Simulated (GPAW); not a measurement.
## AlAs (honeycomb monolayer): sheet polarisability

What do local fields do to the response of AlAs (honeycomb monolayer)?

Calculated with GPAW 26.7.0; PBE and many-body steps on it, plane waves.

### Step 1. The starting structure

The cell holds 2 atoms: 1 Al and 1 As. Cell: a = 4.063 Å, b = 4.063 Å, c = 11.400 Å, α = 90.0°, β = 90.0°, γ = 120.0°. Vacuum lies along c.

Structure file:

```xyz
2
Lattice="4.0633 0.0000 0.0000 -2.0316 3.5189 0.0000 0.0000 0.0000 11.4000" Properties=species:S:1:pos:R:3
Al    0.0000    2.3459    5.4753
As    2.0316    1.1730    5.9248
```

The structure was relaxed with PBE. The runs that relaxed it are not among those shown.

### Step 2. Empty states on the mesh, 18×18×1 mesh, 216 bands

This step: GPAW 26.7.0; DFT, PBE, plane waves, PAW.

The sums over transitions need many empty states on a uniform mesh; this step solves for them.

File run.py:

```python
import json
import numpy as np
from gpaw.mpi import world
from gpaw import GPAW

calc = GPAW('gs.gpw').fixed_density(kpts={'size': (18, 18, 1), 'gamma': True},
    nbands=252,
    convergence={'bands': 216},
    txt='nscf.txt')
calc.write('full.gpw', mode='all')
res = {}
kpts = calc.get_ibz_k_points()
res['kpts'] = kpts
res['eigenvalues'] = [calc.get_eigenvalues(kpt=k) for k in range(len(kpts))]
res['n_electrons'] = calc.get_number_of_electrons()

if world.rank == 0:
    with open('result.json', 'w') as f:
        json.dump(res, f, default=lambda x: x.tolist())
```

Run with:

```
mpirun -n 4 gpaw python run.py
```

Numbers of over 12 decimals in the logs are rounded to 6 here.

The program printed:

```text
Diagonalizing LCAO Hamiltonian
Converting LCAO to pw mode
convergence criteria:
- Maximum integral of absolute [eigenst]ate change: 4e-08 eV^2 / valence electron
maximum number of iterations: 100

SCF iterations
|iter     |     time |      energy | eigst |  dens |
|iter:   1|  |             | +4.88 |       |
|iter:   2|  |             | +3.70 |       |
|iter:   3|  |             | +2.59 |       |
[...]
|iter:  15|  |             | -6.92 |       |
|iter:  16|  |             | -7.24 |       |
|iter:  17|  |             | -7.54c|       |
SCF steps: 17
  __  _  _
 | _ |_)|_||  |
 |__||  | ||/\| - 26.7.0

Input parameters:
  mode=PW(ecut=450.000000),
  convergence={'bands': 216},
  gpts=array([20, 20, 56]),
  kpts=MonkhorstPack(size=(18, 18, 1), gamma=True),
  maxiter=100,
  nbands=252,
  occupations=Occupations(name='fermi-dirac', width=0.001, fixmagmom=False),
  parallel={},
  xc=XC(name='PBE')
# Writing to full.gpw (mode='all')
  [... matrices ...]

timing:  # [seconds]
  Total: 0.151  # ━━━━━━━━━━━━━━━━━━━━━━━━━━━━━━━━━━━━━━━━━━━━━━━━━━━━━━━━━━━
```

Wall time 4.8 min (4 MPI ranks of Arm Neoverse V1, shared host); peak memory 1.4 GiB; 19 min of CPU time.

This step gave:

```yaml
gap: 1.676 eV
k_of_the_valence_top: 0.3333, 0.3333, 0
k_of_the_conduction_bottom: 0, 0, 0
least_direct_gap: 2.149 eV
k_points_computed: 37
lowest_point_of_the_top_converged_band_above_the_valence_top: 68.4700 eV
```

On this mesh the gap is 1.676 eV.

### Step 3. RPA response

The response function is computed on a frequency grid, with local fields up to the given cutoff.

This step: linear response, RPA, on PBE, plane waves, PAW.

File run.py:

```python
import json
import numpy as np
from gpaw.mpi import world
from gpaw.response.df import DielectricFunction

df = DielectricFunction('full.gpw',
    ecut=50,
    nbands=216,
    eta=0.2,
    frequencies={'type': 'nonlinear', 'domega0': 0.05, 'omega2': 10.0},
    intraband=False,
    truncation='2D',
    txt='df.txt')
res = {'optical': {}, 'eels': []}
for d in 'x':
    y0, y = df.get_polarizability(direction=d, xc='RPA', filename=None)
    res['optical'][d] = [y0.real, y0.imag, y.real, y.imag]
res['w'] = df.get_frequencies()
for q_c in [[0.0555555556, 0, 0], [0.2222222222, 0, 0], [0.5, 0, 0], [0.7777777778, 0, 0], [1.2222222222, 0, 0]]:
    res['eels'].append(df.get_eels_spectrum(q_c=q_c, xc='RPA', filename=None))

if world.rank == 0:
    with open('result.json', 'w') as f:
        json.dump(res, f, default=lambda x: x.tolist())
```

Run with:

```
mpirun -n 4 gpaw python run.py
```

The program printed:

```text
Using integrator: PointIntegrator
NonLinearFrequencyDescriptor(from 0.000 to 81.981 eV, 374 points)
Nonperiodic BCs:  [False False  True]
Using integrator: PointIntegrator
NonLinearFrequencyDescriptor(from 0.000 to 81.981 eV, 374 points)
Nonperiodic BCs:  [False False  True]

Calculating chi0 body with:
    Ground state adapter containing:
    Number of spins: 1
    Number of kpoints: 324
    Number of irreducible kpoints: 37
    Number of completely occupied states: 4
    Number of partially occupied states: 4
    Occupied states memory: 1.3671875 M / cpu

    Linear response parametrization:
    q_c: [0.0, 0.0, 0.0]
    Number of frequency points: 374
    Planewave cutoff: 50.0
    Number of bands: 216
    Number of planewaves: 139
    Broadening (eta): 0.2
    comm.size: 4
    kncomm.size: 4
    blockcomm.size: 1

    Memory estimate of potentially large arrays:
        chi0_wGG: 110.260834 M / cpu
Integrating chi0 body.

Symmetries of q_c:
    Direct symmetries (Uq -> q): 6
    Indirect symmetries (TUq -> q): 6
In total 12 allowed symmetries.

  [... matrices ...]
37 groups of equivalent kpoints. 88.580247% reduction.

Integral kind: spectral function

Calculating chi0 optical extensions with:
    Ground state adapter containing:
    Number of spins: 1
    Number of kpoints: 324
    Number of irreducible kpoints: 37
    Number of completely occupied states: 4
    Number of partially occupied states: 4
    Occupied states memory: 1.3671875 M / cpu

    Linear response parametrization:
    Number of frequency points: 374
    Planewave cutoff: 50.0
    Number of bands: 216
    Number of planewaves: 139
    Broadening (eta): 0.2
Integrating chi0 head and wings.

Symmetries of q_c:
    Direct symmetries (Uq -> q): 6
    Indirect symmetries (TUq -> q): 6
In total 12 allowed symmetries.

  [... matrices ...]
37 groups of equivalent kpoints. 88.580247% reduction.

Integral kind: spectral function wings

Calculating chi0 body with:
    Ground state adapter containing:
    Number of spins: 1
    Number of kpoints: 324
    Number of irreducible kpoints: 37
    Number of completely occupied states: 4
    Number of partially occupied states: 4
    Occupied states memory: 1.3671875 M / cpu

    Linear response parametrization:
    q_c: [0.0555555556, 0.0, 0.0]
    Number of frequency points: 374
    Planewave cutoff: 50.0
    Number of bands: 216
    Number of planewaves: 132
    Broadening (eta): 0.2
    comm.size: 4
    kncomm.size: 4
    blockcomm.size: 1

    Memory estimate of potentially large arrays:
        chi0_wGG: 99.43505859375 M / cpu
Integrating chi0 body.

Symmetries of q_c:
    Direct symmetries (Uq -> q): 2
    Indirect symmetries (TUq -> q): 0
In total 2 allowed symmetries.

  [... matrices ...]
171 groups of equivalent kpoints. 47.222222% reduction.

Integral kind: spectral function

[... 4 further calls ...]
```

Run time: 90 s. Hardware: 4 MPI ranks; peak memory 2.5 GiB.

This step gave:

| Quantity | Value |
| --- | --- |
| static polarisability of the sheet (Å) | 2.751 |
| the same without local fields | 3.228 |

The static value is 2.75.

The Im polarisability of the sheet has structure finer than the step of the table below, so its rows give means over 1 eV, whole bins alone (the curve runs from 0 to 39.8 eV). Peaks (eV: height): xx, no local fields 2.4: 5.22, 4.0: 5.43; xx, local fields 2.6: 4.25, 4.0: 4.64.

RPA, broadening 0.2 eV. Table of Im polarisability of the sheet by photon energy; means over each step:

```csv
photon energy (eV),"xx, no local fields (Å)","xx, local fields (Å)"
1,0.194,0.152
2,2.31,1.73
3,3.83,3.29
4,4.61,3.93
5,3.24,2.80
6,1.79,1.69
7,0.957,0.979
8,0.603,0.636
9,0.367,0.438
10,0.237,0.268
11,0.174,0.195
12,0.133,0.143
13,0.104,0.106
14,0.0878,0.0918
15,0.0771,0.0804
16,0.0579,0.0700
17,0.0583,0.0603
18,0.0455,0.0611
19,0.0355,0.0505
20,0.0307,0.0435
21,0.0257,0.0370
22,0.0250,0.0377
23,0.0196,0.0395
24,0.0159,0.0365
25,0.0134,0.0358
26,0.0113,0.0338
27,0.00896,0.0291
28,0.00709,0.0217
29,0.00580,0.0157
30,0.00500,0.0116
31,0.00471,0.00955
32,0.00497,0.00977
33,0.00499,0.0102
34,0.00443,0.00921
35,0.00375,0.00746
36,0.00345,0.00630
37,0.00334,0.00541
38,0.00286,0.00447
39,0.00245,0.00370
```

### Step 4. RPA response, local-field cutoff (18×18×1 mesh, 216 bands, screening to 5 eV, broadening 0.2 eV)

run.py: that of step 3 with these lines changed.

```diff
@@ -6,3 +6,3 @@
 df = DielectricFunction('full.gpw',
-    ecut=50,
+    ecut=5,
     nbands=216,
@@ -18,3 +18,3 @@
 res['w'] = df.get_frequencies()
-for q_c in [[0.0555555556, 0, 0], [0.2222222222, 0, 0], [0.5, 0, 0], [0.7777777778, 0, 0], [1.2222222222, 0, 0]]:
+for q_c in [[0.5, 0, 0]]:
     res['eels'].append(df.get_eels_spectrum(q_c=q_c, xc='RPA', filename=None))
```

Run with:

```
mpirun -n 4 gpaw python run.py
```

The program printed:

```text
Using integrator: PointIntegrator
NonLinearFrequencyDescriptor(from 0.000 to 81.981 eV, 374 points)
Nonperiodic BCs:  [False False  True]
Using integrator: PointIntegrator
NonLinearFrequencyDescriptor(from 0.000 to 81.981 eV, 374 points)
Nonperiodic BCs:  [False False  True]

Calculating chi0 body with:
    Ground state adapter containing:
    Number of spins: 1
    Number of kpoints: 324
    Number of irreducible kpoints: 37
    Number of completely occupied states: 4
    Number of partially occupied states: 4
    Occupied states memory: 1.3671875 M / cpu

    Linear response parametrization:
    q_c: [0.0, 0.0, 0.0]
    Number of frequency points: 374
    Planewave cutoff: 5.0
    Number of bands: 216
    Number of planewaves: 5
    Broadening (eta): 0.2
    comm.size: 4
    kncomm.size: 4
    blockcomm.size: 1

    Memory estimate of potentially large arrays:
        chi0_wGG: 0.142670 M / cpu
Integrating chi0 body.

Symmetries of q_c:
    Direct symmetries (Uq -> q): 6
    Indirect symmetries (TUq -> q): 6
In total 12 allowed symmetries.

  [... matrices ...]
37 groups of equivalent kpoints. 88.580247% reduction.

Integral kind: spectral function

Calculating chi0 optical extensions with:
    Ground state adapter containing:
    Number of spins: 1
    Number of kpoints: 324
    Number of irreducible kpoints: 37
    Number of completely occupied states: 4
    Number of partially occupied states: 4
    Occupied states memory: 1.3671875 M / cpu

    Linear response parametrization:
    Number of frequency points: 374
    Planewave cutoff: 5.0
    Number of bands: 216
    Number of planewaves: 5
    Broadening (eta): 0.2
Integrating chi0 head and wings.

Symmetries of q_c:
    Direct symmetries (Uq -> q): 6
    Indirect symmetries (TUq -> q): 6
In total 12 allowed symmetries.

  [... matrices ...]
37 groups of equivalent kpoints. 88.580247% reduction.

Integral kind: spectral function wings

Calculating chi0 body with:
    Ground state adapter containing:
    Number of spins: 1
    Number of kpoints: 324
    Number of irreducible kpoints: 37
    Number of completely occupied states: 4
    Number of partially occupied states: 4
    Occupied states memory: 1.3671875 M / cpu

    Linear response parametrization:
    q_c: [0.5, 0.0, 0.0]
    Number of frequency points: 374
    Planewave cutoff: 5.0
    Number of bands: 216
    Number of planewaves: 6
    Broadening (eta): 0.2
    comm.size: 4
    kncomm.size: 4
    blockcomm.size: 1

    Memory estimate of potentially large arrays:
        chi0_wGG: 0.205444 M / cpu
Integrating chi0 body.

Symmetries of q_c:
    Direct symmetries (Uq -> q): 2
    Indirect symmetries (TUq -> q): 2
In total 4 allowed symmetries.

  [... matrices ...]
91 groups of equivalent kpoints. 71.913580% reduction.

Integral kind: spectral function
```

Run time: 18 s. Hardware: 4 MPI ranks; peak memory 1.3 GiB; 71 s of CPU time.

This step gave:

| Quantity | Value |
| --- | --- |
| static polarisability of the sheet (Å) | 3.228 |
| the same without local fields | 3.228 |

The static value is 3.23.

The Im polarisability of the sheet has structure finer than the step of the table below, so its rows give means over 2 eV, whole bins alone (the curve runs from 0 to 39.8 eV). Peaks (eV: height): xx, no local fields 2.4: 5.22, 4.0: 5.43; xx, local fields 2.4: 5.22, 4.0: 5.43.

RPA, broadening 0.2 eV. Table of Im polarisability of the sheet by photon energy; means over each step:

```csv
photon energy (eV),"xx, no local fields (Å)","xx, local fields (Å)"
2,2.31,2.31
4,3.99,3.99
6,1.92,1.92
8,0.618,0.618
10,0.244,0.244
12,0.133,0.133
14,0.0895,0.0895
16,0.0610,0.0610
18,0.0476,0.0476
20,0.0303,0.0303
22,0.0241,0.0241
24,0.0160,0.0160
26,0.0112,0.0112
28,0.00714,0.00714
30,0.00507,0.00507
32,0.00491,0.00491
34,0.00439,0.00439
36,0.00351,0.00351
38,0.00287,0.00287
```

### Step 5. RPA response, fewer bands (18×18×1 mesh, 9 bands, screening to 50 eV, broadening 0.2 eV)

run.py: that of step 4 with these lines changed.

```diff
@@ -6,4 +6,4 @@
 df = DielectricFunction('full.gpw',
-    ecut=5,
-    nbands=216,
+    ecut=50,
+    nbands=9,
     eta=0.2,
@@ -18,3 +18,3 @@
 res['w'] = df.get_frequencies()
-for q_c in [[0.5, 0, 0]]:
+for q_c in []:
     res['eels'].append(df.get_eels_spectrum(q_c=q_c, xc='RPA', filename=None))
```

Run with:

```
mpirun -n 4 gpaw python run.py
```

The program printed:

```text
Using integrator: PointIntegrator
NonLinearFrequencyDescriptor(from 0.000 to 18.739 eV, 212 points)
Nonperiodic BCs:  [False False  True]
Using integrator: PointIntegrator
NonLinearFrequencyDescriptor(from 0.000 to 18.739 eV, 212 points)
Nonperiodic BCs:  [False False  True]

Calculating chi0 body with:
    Ground state adapter containing:
    Number of spins: 1
    Number of kpoints: 324
    Number of irreducible kpoints: 37
    Number of completely occupied states: 4
    Number of partially occupied states: 4
    Occupied states memory: 1.3671875 M / cpu

    Linear response parametrization:
    q_c: [0.0, 0.0, 0.0]
    Number of frequency points: 212
    Planewave cutoff: 50.0
    Number of bands: 9
    Number of planewaves: 139
    Broadening (eta): 0.2
    comm.size: 4
    kncomm.size: 4
    blockcomm.size: 1

    Memory estimate of potentially large arrays:
        chi0_wGG: 62.500793 M / cpu
Integrating chi0 body.

Symmetries of q_c:
    Direct symmetries (Uq -> q): 6
    Indirect symmetries (TUq -> q): 6
In total 12 allowed symmetries.

  [... matrices ...]
37 groups of equivalent kpoints. 88.580247% reduction.

Integral kind: spectral function

Calculating chi0 optical extensions with:
    Ground state adapter containing:
    Number of spins: 1
    Number of kpoints: 324
    Number of irreducible kpoints: 37
    Number of completely occupied states: 4
    Number of partially occupied states: 4
    Occupied states memory: 1.3671875 M / cpu

    Linear response parametrization:
    Number of frequency points: 212
    Planewave cutoff: 50.0
    Number of bands: 9
    Number of planewaves: 139
    Broadening (eta): 0.2
Integrating chi0 head and wings.

Symmetries of q_c:
    Direct symmetries (Uq -> q): 6
    Indirect symmetries (TUq -> q): 6
In total 12 allowed symmetries.

  [... matrices ...]
37 groups of equivalent kpoints. 88.580247% reduction.

Integral kind: spectral function wings
```

It took 4.2 s on 4 MPI ranks; peak memory 1.3 GiB; 17 s of CPU time.

Numbers from this step:

| Quantity | Value |
| --- | --- |
| static polarisability of the sheet (Å) | 2.701 |
| the same without local fields | 3.167 |

### Step 6. RPA response, scissors (18×18×1 mesh, 216 bands, screening to 50 eV, broadening 0.2 eV)

run.py: that of step 5 with these lines changed.

```diff
@@ -7,3 +7,3 @@
     ecut=50,
-    nbands=9,
+    nbands=216,
     eta=0.2,
@@ -12,2 +12,3 @@
     truncation='2D',
+    eshift=1.5,
     txt='df.txt')
```

Run with:

```
mpirun -n 4 gpaw python run.py
```

The program printed:

```text
Using integrator: PointIntegrator
NonLinearFrequencyDescriptor(from 0.000 to 81.981 eV, 374 points)
Nonperiodic BCs:  [False False  True]
Using integrator: PointIntegrator
NonLinearFrequencyDescriptor(from 0.000 to 81.981 eV, 374 points)
Nonperiodic BCs:  [False False  True]

Calculating chi0 body with:
    Ground state adapter containing:
    Number of spins: 1
    Number of kpoints: 324
    Number of irreducible kpoints: 37
    Number of completely occupied states: 4
    Number of partially occupied states: 4
    Occupied states memory: 1.3671875 M / cpu

[...]
Ground state adapter containing:
    Number of spins: 1
    Number of kpoints: 324
    Number of irreducible kpoints: 37
    Number of completely occupied states: 4
    Number of partially occupied states: 4
    Occupied states memory: 1.3671875 M / cpu

    Linear response parametrization:
    Number of frequency points: 374
    Planewave cutoff: 50.0
    Number of bands: 216
    Number of planewaves: 139
    Broadening (eta): 0.2
Integrating chi0 head and wings.

Symmetries of q_c:
    Direct symmetries (Uq -> q): 6
    Indirect symmetries (TUq -> q): 6
In total 12 allowed symmetries.

  [... matrices ...]
37 groups of equivalent kpoints. 88.580247% reduction.

Integral kind: spectral function wings
```

It took 12 s on 4 MPI ranks; peak memory 2 GiB; 48 s of CPU time.

This step gave:

```yaml
static_polarisability_of_the_sheet_a: 1.977
the_same_without_local_fields: 2.262
```

The static value is 1.98.

### Step 7. RPA response, q off the mesh (18×18×1 mesh, 216 bands, screening to 30 eV, broadening 0.2 eV)

run.py: that of step 6 with these lines changed.

```diff
@@ -6,3 +6,3 @@
 df = DielectricFunction('full.gpw',
-    ecut=50,
+    ecut=30,
     nbands=216,
@@ -12,3 +12,2 @@
     truncation='2D',
-    eshift=1.5,
     txt='df.txt')
@@ -19,3 +18,3 @@
 res['w'] = df.get_frequencies()
-for q_c in []:
+for q_c in [[0.137, 0, 0]]:
     res['eels'].append(df.get_eels_spectrum(q_c=q_c, xc='RPA', filename=None))
```

Run with:

```
mpirun -n 4 gpaw python run.py
```

The program printed:

```text
Using integrator: PointIntegrator
NonLinearFrequencyDescriptor(from 0.000 to 81.981 eV, 374 points)
Nonperiodic BCs:  [False False  True]
Using integrator: PointIntegrator
NonLinearFrequencyDescriptor(from 0.000 to 81.981 eV, 374 points)
Nonperiodic BCs:  [False False  True]

Calculating chi0 body with:
    Ground state adapter containing:
    Number of spins: 1
    Number of kpoints: 324
    Number of irreducible kpoints: 37
    Number of completely occupied states: 4
    Number of partially occupied states: 4
    Occupied states memory: 1.3671875 M / cpu

[...]
Number of frequency points: 374
    Planewave cutoff: 30.0
    Number of bands: 216
    Number of planewaves: 59
    Broadening (eta): 0.2
    comm.size: 4
    kncomm.size: 4
    blockcomm.size: 1

    Memory estimate of potentially large arrays:
        chi0_wGG: 19.865326 M / cpu
Integrating chi0 body.

Symmetries of q_c:
    Direct symmetries (Uq -> q): 2
    Indirect symmetries (TUq -> q): 0
In total 2 allowed symmetries.

  [... matrices ...]
171 groups of equivalent kpoints. 47.222222% reduction.

Integral kind: spectral function

--- the script ended with ---
ValueError: Requested k-point is not on the grid. Please check that your q-points of interest are commensurate with the k-point grid.
```

It took 20 s on 4 MPI ranks; peak memory 1.4 GiB.

The run stopped with an error after 20 s.

The program's words: ValueError: Requested k-point is not on the grid. Please check that your q-points of interest are commensurate with the k-point grid.

The fault put into this input: q off the mesh.

### Step 8. The runs together

Times are wall times on 4 MPI ranks of Arm Neoverse V1, shared host, good to a factor of about two.

The polarisability of a sheet is α = (ε − 1) L / 4π, with L the height of the cell, and does not depend on L.

```csv
run,static polarisability (Å),without local fields,time
RPA response,2.75,3.23,90 s
"RPA response, local-field cutoff (18×18×1 mesh, 216 bands, screening to 5 eV, broadening 0.2 eV)",3.23,3.23,18 s
"RPA response, fewer bands (18×18×1 mesh, 9 bands, screening to 50 eV, broadening 0.2 eV)",2.70,3.17,4.2 s
"RPA response, scissors (18×18×1 mesh, 216 bands, screening to 50 eV, broadening 0.2 eV)",1.98,2.26,12 s
```

### Step 9. What came out

- RPA response: static polarisability (Å) 2.75
- RPA response, local-field cutoff (18×18×1 mesh, 216 bands, screening to 5 eV, broadening 0.2 eV): static polarisability (Å) 3.23
- RPA response, fewer bands (18×18×1 mesh, 9 bands, screening to 50 eV, broadening 0.2 eV): static polarisability (Å) 2.70
- RPA response, scissors (18×18×1 mesh, 216 bands, screening to 50 eV, broadening 0.2 eV): static polarisability (Å) 1.98

In the optical limit the electronic static polarisability (Å) is 2.75, against 3.23 without local fields. RPA response, local-field cutoff (18×18×1 mesh, 216 bands, screening to 5 eV, broadening 0.2 eV): static polarisability (Å) = 3.23. RPA response, fewer bands (18×18×1 mesh, 9 bands, screening to 50 eV, broadening 0.2 eV): static polarisability (Å) = 2.70. RPA response, scissors (18×18×1 mesh, 216 bands, screening to 50 eV, broadening 0.2 eV): static polarisability (Å) = 1.98. ε(0) converges slowly with a Γ-centred mesh, and this one is not shown settled. Unless a shift is named, the levels are those of the density functional, and only a kernel with a long-range part can bind an exciton.

[Paths, hosts, dates, memory and timing lines, banners, echoed tables and standing remarks are left out of the program output.]

[Logs are printed without paths, hosts, clocks, repeated set-up lines and the standing remarks that a program may print on its own settings, such as how far it seeks lower states.]

[Runs of the session that timed out or met a known fault of the program may be left out.]

[Hosts, paths, dates, database ids (printed as entryN), source tags and the programs' standing remarks are cut or masked in the printed files.]
